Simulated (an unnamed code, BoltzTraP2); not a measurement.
## MgSnS2 (invented, alpha-NaFeO2 type): band edges, effective masses and transport

How do electrons and holes move in MgSnS2 (invented, alpha-NaFeO2 type)? Find the band edges, their curvature and the transport coefficients against doping.

Program: the unnamed code. Level of theory: DFT PBEsol, scalar-relativistic, plane waves, PAW. Results are calculated unless marked as measured.

### Step 1. The starting structure

Symmetry: R-3m, No. 166, trigonal system. The conventional cell has a = 3.783 Å, b = 3.783 Å, c = 18.533 Å, α = 90.00°, β = 90.00°, γ = 120.00°. Mg has 6 S at 2.67 to 2.68 Å nearest. Nearest to Sn lie 6 S at 2.67 to 2.68 Å. Nearest to S lie 3 Mg at 2.67 to 2.68 Å and 3 Sn at 2.67 to 2.68 Å. Farther neighbours and most contacts between anions are not listed.

### Step 2. A first look on a coarse mesh

A cheap first run: it tells metal from semiconductor and sets the mesh and the occupations of what follows.

Input file input.yaml:

```yaml
crystal:
  lattice:
    - [1.891511, 1.092064, 6.177648]
    - [-1.891511, 1.092064, 6.177648]
    - [0.0, -2.184128, 6.177648]
  atoms:
    - { symbol: Mg, position: [1.0, 0.0, 0.0] }
    - { symbol: Sn, position: [0.5, 0.5, 0.5] }
    - { symbol: S, position: [0.25, 0.25, 0.25] }
    - { symbol: S, position: [0.75, 0.75, 0.75] }
kpoints:
  mp_grid: { grid: [6, 6, 6] }
hamiltonian:
  xc: pbesol
scf:
  occupations: { method: gaussian, width: 0.1 }
output:
  forces: true
  stress: true
  eigenvalues: true
```

Launch:

```console
> dft run input.yaml --threads 2 --pin off --max-ram 5120MiB --backend cpu --events-out ev --progress --plain --runs-dir out
```

Numbers of over 12 decimals in the logs are rounded to 6 here.

What it wrote:

```text
basis.fft_grid_basis auto: the FFT boxes are laid along the combinations [[1, 0, -1], [0, 1, -1], [0, 0, 1]] of the cell's own vectors, 3.783, 3.783 and 6.552 Å long. The dense box has 27×27×45 points. Along the cell's own vectors, as sized, it would have 45×45×45, 2.78 times as many. Of the 12 symmetry operations that the crystal satisfies within crystal.symmetry.tolerance (time reversal apart; of a slab, those that [...]
Engine: dft, x86_64-unknown-linux-gnu
Pseudopotentials: kind: paw
Pseudopotential: Mg, paw, valence charge 10, recommended cutoff 420 eV (normal), Mg.paw
Pseudopotential: Sn, paw, valence charge 14, recommended cutoff 420 eV (normal), Sn.paw
Pseudopotential: S, paw, valence charge 6, recommended cutoff 420 eV (normal), S.paw
Functional definition: PBEsol
  exchange = pbesol_x
  correlation = pbesol_c
Crystal: 4 atoms, lattice volume = 76.565 Å³
Basis set: ecut = 420 eV, 1479 PW (Γ), FFT grids on a1−a3, a2−a3, a3, exchange–correlation on 54×54×90 points (8 copies of the dense FFT grid, shifted against one another)
Bands: 22, of which v1, the nominal top of the filled ones, is band 18 counted from 1 (17 counted from 0)
Symmetry: 12 space group operations
Space group: R-3m (ITA 166), of the structure as read, at distance tolerance 4.2e-5 Å
k-points: 32 of 216
Non-local potential: Mg, projectors of the file, l = 0: 3, l = 1: 2, l = 2: 1
Non-local potential: Sn, projectors of the file, l = 0: 2, l = 1: 2, l = 2: 2, l = 3: 2
Non-local potential: S, projectors of the file, l = 0: 2, l = 1: 2, l = 2: 2
PAW form: soft (Blöchl's): semilocal exchange-correlation on the pseudo side does not see the compensation charge
PAW frozen core: Mg, regenerated for the run's functional, and the local potential with it (the file was generated under x = pbe(κ = 0.804, μ = 0.219515), c = pbe(β = 0.066725))
PAW frozen core: Sn, regenerated for the run's functional, and the local potential with it (the file was generated under x = pbe(κ = 0.804, μ = 0.219515), c = pbe(β = 0.066725))
PAW frozen core: S, regenerated for the run's functional, and the local potential with it (the file was generated under x = pbe(κ = 0.804, μ = 0.219515), c = pbe(β = 0.066725))
PAW one-centre angular grid: Mg, 110 points (default); XC on 64 Gauss nodes
PAW one-centre angular grid: Sn, 590 points (default); XC on 64 Gauss nodes
PAW one-centre angular grid: S, 110 points (default); XC on 64 Gauss nodes
Initial density: superposition of atomic densities (neutral atoms: chi_scale 0, normalization atom), corrected by the library's trained network
Initial wavefunctions: pseudopotential atomic-orbital guess
Functional: x = pbesol(κ = 0.804, μ = 0.123457), c = pbesol(β = 0.046)
SCF iter   1: F=—  HF=-9634.704855 eV  |F-HF|=—  |Δ(HF+E_count)|=         —  Δρ=4.38e-3  dr2=1.85e-2  ethr=1.77e-3  ⟨swp⟩=5.5  Hψ=3296  notcnv=0
preconditioner: auto → Resta (q_TF=auto, 2.406 Å⁻¹)  ε∞=3.3  [insulator: Δε(μ)=0.549 eV  Ē_g=14.765 eV  σ=0.100 eV  W_gap=1.00  n_scr=22 (ndim 8)  ℏωp=22.5 eV  f_vac=0.000  D(μ)=0.00/eV (n_scr^D=0)  ε∞_Penn≈3.3]
SCF iter   2: F=—  HF=-9634.697845 eV  |F-HF|=—  |Δ(HF+E_count)|=   7.01e-3  Δρ=2.01e-3  dr2=2.61e-3  ethr=5.13e-5  ⟨swp⟩=2.4  Hψ=1294  notcnv=0
SCF iter   3: F=—  HF=-9634.697047 eV  |F-HF|=—  |Δ(HF+E_count)|=   7.98e-4  Δρ=3.40e-4  dr2=7.35e-5  ethr=7.25e-6  ⟨swp⟩=2.0  Hψ=1152  notcnv=0
SCF iter   4: F=—  HF=-9634.697016 eV  |F-HF|=—  |Δ(HF+E_count)|=   3.10e-5  Δρ=1.51e-4  dr2=1.16e-5  ethr=2.04e-7  ⟨swp⟩=2.0  Hψ=1152  notcnv=0
SCF iter   5: F=—  HF=-9634.697016 eV  |F-HF|=—  |Δ(HF+E_count)|=   1.28e-7  Δρ=2.23e-5  dr2=3.61e-7  ethr=3.22e-8  ⟨swp⟩=2.4  Hψ=1076  notcnv=0
SCF iter   6: F=-9634.697016 eV  HF=-9634.697016 eV  |F-HF|=1.18e-8  |Δ(HF+E_count)|=   2.47e-8  Δρ=6.66e-6  dr2=5.35e-8  ethr=2.78e-10  ⟨swp⟩=6.3  Hψ=3261  notcnv=0
SCF 1 converged in 6 iterations: F = -9634.697016 eV  dr2 = 5.35e-8
  greatest PAW one-centre occupation: 1.000 electrons in one spin orbital (limit 2), on the Mg atom at site 0 (counted from 0), in its partial waves of l = 0
SCF converged after 6 iterations
Free energy (F): -9634.697016 eV
Harris-Foulkes:  -9634.697016 eV  (|F-HF|=1.18e-8)
Internal energy: -9634.697016 eV  (E = F + TS)
E sigma→0 (E₀):  -9634.697016 eV
Entropy (-TS):   -0.000000 eV (-0.000 meV/atom)
Fermi energy:    10.328260 eV
--- Per-component energies (eV) ---
  E_band       = -389.760146
  E_kinetic    = 482.857983
  E_local      = -2628.819943  (includes V_loc(G=0)·N_el)
  E_nonlocal   = 122.427130
  E_hartree    = 1167.020039
  E_xc         = -605.586929
  E_vxc        = -315.449399  (∫ρ·V_xc dr)
  E_paw        = -5510.643940  (= ΣΔE_a)
  E_vpaw       = -384.819046  (= ΣTr[D̂ρ^β])
  E_aug_tail   = -0.000002  (compensation charges beyond the density's cutoff)
  E_ewald      = -2662.418955
  E_core_change = 0.467601  (= ΣΔE_core)
  E_smearing   = -0.000000  (= −TS)
  E_closure    = 0.000000  (closes the sum)
  Σ components = -9634.697016   (vs F -9634.697016, Δ=0.00e0)
--- Forces (eV/Å), atoms counted from 1 ---
  atom   1  Mg    -0.00000000     0.00000000     0.00000000
  atom   2  Sn    -0.00000000     0.00000000     0.00000000
  atom   3  S      0.00000000    -0.00000000     1.77011845
  atom   4  S      0.00000000     0.00000000    -1.77011845
  max |Σ_I F_I| component: 4.44e-16 eV/Å
--- Stress (GPa, compression-positive) ---
        9.222940       0.000000       0.000000
        0.000000       9.222940      -0.000000
        0.000000      -0.000000       8.090236
  P = ⅓ Tr σ = 8.8454 GPa (88.454 kbar)
--- Band table (eV; the first three rows and the last of 32) ---
  k-point 0: bands = [... 14 lower, 7.1133, 7.1133, 7.1706, 8.1580, 10.6245, 12.3448, 12.3448, 14.7649]
  k-point 1: bands = [... 14 lower, 6.5635, 7.0395, 7.0480, 9.5552, 11.1684, 12.2960, 12.9668, 14.5321]
  k-point 2: bands = [... 14 lower, 5.9219, 6.4068, 6.7101, 8.9785, 11.2597, 12.9597, 13.7062, 14.0358]
  k-point 31: bands = [... 14 lower, 6.8734, 7.3182, 7.3182, 10.0386, 10.7543, 12.7083, 12.7083, 14.2557]
```

Run time: 1.1 s. Hardware: 2 threads of Intel Xeon Platinum 8488C (Sapphire Rapids), shared host; peak memory 0.43 GiB; 2.1 s of CPU time.

This step gave:

```
free energy                         : -9634.6970 eV
pressure                            : 8.845 GPa
energy per atom                     : -2408.6743 eV
volume per atom                     : 19.14 Å³
VBM k                               : -0.5, -0.5, -0.5
CBM k                               : 0, 0, 0
gap on the ground-state mesh        : 0.5859 eV
direct gap on the ground-state mesh : 0.7157 eV
```

Force by atom:

| atom | x (eV/Å) | y (eV/Å) | z (eV/Å) | size |
| --- | --- | --- | --- | --- |
| Mg1 | 0.00 | 0.00 | 0.00 | 0.00 |
| Sn2 | 0.00 | 0.00 | 0.00 | 0.00 |
| S3 | 0.00 | 0.00 | 1.77 | 1.77 |
| S4 | 0.00 | 0.00 | -1.77 | 1.77 |

The cell starts compressed (8.8 GPa), and the mesh shows a gap of 0.59 eV.

### Step 3. Rough relaxation

The start is far from rest, so a rough relaxation on the coarse mesh comes first.

Changes to input.yaml since step 2:

```diff
@@ -20 +20,6 @@
   eigenvalues: true
+relax:
+  adjacent_minimum: "off"
+  f_tol: 0.05
+  max_steps: 80
+  cell: { stress_tol: 0.5 }
```

What it wrote:

```text
[...]
Crystal: 4 atoms, lattice volume = 76.565 Å³
Basis set: ecut = 420 eV, 1479 PW (Γ), FFT grids on a1−a3, a2−a3, a3, exchange–correlation on 54×54×90 points (8 copies of the dense FFT grid, shifted against one another)
Bands: 22, of which v1, the nominal top of the filled ones, is band 18 counted from 1 (17 counted from 0)
Symmetry: 12 space group operations
[...]
k-points: 32 of 216
[...]
SCF iter   1: F=—  HF=-9634.704855 eV  |F-HF|=—  |Δ(HF+E_count)|=         —  Δρ=4.38e-3  dr2=1.85e-2  ethr=1.77e-3  ⟨swp⟩=5.5  Hψ=3296  notcnv=0
[...]
SCF iter   6: F=-9634.697016 eV  HF=-9634.697016 eV  |F-HF|=1.18e-8  |Δ(HF+E_count)|=   2.44e-8  Δρ=6.66e-6  dr2=5.35e-8  ethr=2.78e-10  ⟨swp⟩=6.3  Hψ=3263  notcnv=0
SCF 1 converged in 6 iterations: F = -9634.697016 eV  dr2 = 5.35e-8
[...]
relax step   1: F+E_penalty+E_count = -9634.69701600 eV  Δ(F+E_penalty+E_count) = +0.000e0 eV  max|allowed force component| = 1.770e0 eV/Å  Δτ_max = 0.0000 Å  P = +8.845 GPa  Ω = 76.565 Å³  (6 SCF iters, dr2 threshold 1.00e-7 eV, accepted)
Crystal: 4 atoms, lattice volume = 83.523 Å³
Basis set: ecut = 420 eV, 1689 PW (Γ), FFT grids on a1−a3, a2−a3, a3, exchange–correlation on 54×54×90 points (8 copies of the dense FFT grid, shifted against one another)
[...]
iter 1 solved again at ethr=1.01e-4 eV; its pass at ethr=3.10e-3 eV (dr2=3.64e-2 eV) is discarded
[...]
SCF iter   6: F=-9635.187853 eV  HF=-9635.187853 eV  |F-HF|=1.28e-8  |Δ(HF+E_count)|=   3.08e-7  Δρ=7.70e-6  dr2=3.10e-8  ethr=1.11e-9  ⟨swp⟩=6.7  Hψ=3259  notcnv=0
SCF 2 converged in 6 iterations: F = -9635.187853 eV  dr2 = 3.10e-8
relax step   2: F+E_penalty+E_count = -9635.18785293 eV  Δ(F+E_penalty+E_count) = -4.908e-1 eV  max|allowed force component| = 4.426e-2 eV/Å  Δτ_max = 0.1950 Å  P = -0.066 GPa  Ω = 83.523 Å³  energy of the carried Pulay correction = -1.217e-3 eV  (6 SCF iters, dr2 threshold 4.00e-7 eV, accepted)
Crystal: 4 atoms, lattice volume = 83.573 Å³
Basis set: ecut = 420 eV, 1677 PW (Γ), FFT grids on a1−a3, a2−a3, a3, exchange–correlation on 54×54×90 points (8 copies of the dense FFT grid, shifted against one another)
[...]
SCF iter   4: F=-9635.193416 eV  HF=-9635.193416 eV  |F-HF|=3.58e-8  |Δ(HF+E_count)|=   9.59e-7  Δρ=1.69e-5  dr2=2.42e-7  ethr=1.11e-9  ⟨swp⟩=3.4  Hψ=3124  notcnv=0
SCF 3 converged in 4 iterations: F = -9635.193416 eV  dr2 = 2.42e-7
relax step   3: F+E_penalty+E_count = -9635.19341577 eV  Δ(F+E_penalty+E_count) = -5.563e-3 eV  max|allowed force component| = 1.783e-2 eV/Å  Δτ_max = 0.0027 Å  P = -0.128 GPa  Ω = 83.573 Å³  energy of the carried Pulay correction = -1.226e-3 eV  (4 SCF iters, dr2 threshold 4.00e-7 eV, accepted)
Basis set: ecut = 420 eV, 1677 PW (Γ), FFT grids on a1−a3, a2−a3, a3, exchange–correlation on 54×54×96 points (8 copies of the dense FFT grid, shifted against one another)
[...]
SCF iter   4: F=-9635.194393 eV  HF=-9635.194393 eV  |F-HF|=1.22e-9  |Δ(HF+E_count)|=   2.61e-8  Δρ=1.37e-6  dr2=1.33e-9  ethr=1.11e-11  ⟨swp⟩=6.4  Hψ=3107  notcnv=0
SCF 4 converged in 4 iterations: F = -9635.194393 eV  dr2 = 1.33e-9
relax step   4: F+E_penalty+E_count = -9635.19439259 eV  Δ(F+E_penalty+E_count) = -9.768e-4 eV  max|allowed force component| = 1.820e-2 eV/Å  Δτ_max = 0.0000 Å  P = -0.132 GPa  Ω = 83.573 Å³  stress off target by 2.09e-1 GPa  SCF on the basis re-selected at this cell (its energy is not comparable with the rows above)  (4 SCF iters)
basis re-selected at this cell: Δ(F+E_penalty+E_count) = -9.768e-4 eV, ΔP = -0.004 GPa vs the last step (what re-selecting the basis moved, of the pressure what is left beyond the Pulay correction that the steps carried, after the strain that the cell walked since its last selection, with what the two solves' SCF thresholds leave and, on support functions, any second-order correction that the steps lacked; it is no measure of the basis error at this ecutwfc). The dense FFT grid was sized anew with the basis: this SCF ran on 27×27×48 points, the steps before it on 27×27×45, so part of this shift can come from that change (see relax.cell in the input reference). [rest of the remark cut]
SCF converged after 4 iterations
Free energy (F): -9635.194393 eV
[...]
Internal energy: -9635.194378 eV  (E = F + TS)
E sigma→0 (E₀):  -9635.194385 eV
Entropy (-TS):   -0.000015 eV (-0.004 meV/atom)
Fermi energy:    8.902177 eV
[...]
--- Forces (eV/Å), atoms counted from 1 ---
  atom   1  Mg     0.00000000     0.00000000    -0.00000000
  atom   2  Sn     0.00000000     0.00000000     0.00000000
  atom   3  S      0.00000000     0.00000000    -0.01820496
  atom   4  S     -0.00000000    -0.00000000     0.01820496
  max |Σ_I F_I| component: 3.47e-18 eV/Å
--- Stress (GPa, compression-positive) ---
       -0.209128       0.000000       0.000000
        0.000000      -0.209128      -0.000000
        0.000000      -0.000000       0.021446
  P = ⅓ Tr σ = -0.1323 GPa (-1.323 kbar)
--- Band table (eV; the first three rows and the last of 32) ---
  k-point 0: bands = [... 14 lower, 6.1005, 6.3465, 6.3465, 6.3703, 9.8260, 11.1577, 11.1577, 12.9570]
  k-point 1: bands = [... 14 lower, 5.8441, 6.0878, 6.1482, 7.6742, 10.1630, 10.7849, 11.4890, 13.2404]
  k-point 2: bands = [... 14 lower, 5.4438, 5.4488, 5.6151, 7.3674, 9.9631, 10.7758, 11.7764, 12.5118]
  k-point 31: bands = [... 14 lower, 5.9759, 6.4591, 6.4591, 8.7122, 9.4788, 11.5137, 11.5137, 12.0381]
--- Relaxed structure (3 steps of the walk, 3 accepted, 1 SCFs on fresh bases) ---
  F+E_penalty+E_count = -9635.19439259 eV   max|allowed force component| = 1.820e-2 eV/Å   (the final SCF, on the basis selected at the relaxed cell)
  cell:  # Å, volume = 83.5730 Å³
    - [1.938757, 1.119342, 6.418425]
    - [-1.938757, 1.119342, 6.418425]
    - [0, -2.238684, 6.418425]
  atoms:
    - { symbol: Mg, position: [1.0, -5.551115123125783e-17, 0.0] }
    - { symbol: Sn, position: [0.500000, 0.500000, 0.500000] }
    - { symbol: S, position: [0.260378, 0.260378, 0.260378] }
    - { symbol: S, position: [0.739622, 0.739622, 0.739622] }
```

The job ended after 4.8 s (2 threads; peak memory 0.46 GiB; 9.1 s of CPU time).

Step by step:

| step | energy less that of the first step (eV) | largest force component (eV/Å) | pressure (GPa) | volume (Å³) |
| --- | --- | --- | --- | --- |
| 1 | 0.0000 | 1.7701 | 8.85 | 76.57 |
| 2 | -0.4908 | 0.0443 | -0.07 | 83.52 |
| 3 | -0.4964 | 0.0178 | -0.13 | 83.57 |
| 4* | -0.4974 | 0.0182 | -0.13 | 83.57 |

Relaxation steps marked * repeat the geometry before them on a plane-wave basis chosen anew for their cell, so energy and pressure can jump there.

Forces are held to the 12 operations that the run works with; a distortion that breaks them can't arise in this run.

| conventional cell, symmetrised | before | after | change |
| --- | --- | --- | --- |
| a (Å) | 3.783 | 3.878 | +2.5 % |
| b (Å) | 3.783 | 3.878 | +2.5 % |
| c (Å) | 18.533 | 19.255 | +3.9 % |
| volume (Å³/atom) | 19.14 | 20.89 | +9.2 % |

The atoms that moved most (Å, as changes of fractional coordinates times the final cell):

| atom | dx | dy | dz | length |
| --- | --- | --- | --- | --- |
| S3 | 0.000 | 0.000 | 0.200 | 0.200 |
| S4 | 0.000 | 0.000 | -0.200 | 0.200 |

Final coordinates:

```xyz
4
Lattice="1.9388 1.1193 6.4184 -1.9388 1.1193 6.4184 0.0000 -2.2387 6.4184" Properties=species:S:1:pos:R:3 pbc="T T T"
Mg    1.9388    1.1193    6.4184
Sn    0.0000    0.0000    9.6276
S     0.0000    0.0000    5.0136
S     0.0000    0.0000   14.2416
```

Numbers from this step:

```
free energy                         : -9635.1944 eV
pressure                            : -0.1323 GPa
energy per atom                     : -2408.7986 eV
volume per atom                     : 20.89 Å³
CBM k                               : 0, -0.5, -0.5
gap on the ground-state mesh        : 0.4047 eV
direct gap on the ground-state mesh : 0.7667 eV
```

The relaxation ends with a largest force component of 0.018 eV/Å and a pressure of -0.13 GPa.

(Continued in part 2 of 4.)

[Launcher and loader lines and one remark on files are left out of these logs.]

[Logs are printed without paths, hosts, clocks, repeated set-up lines and the standing remarks that a program may print on its own settings, such as how far it seeks lower states.]

[Hosts, paths, dates, database ids (printed as entryN), source tags and the programs' standing remarks are cut or masked in the printed files.]
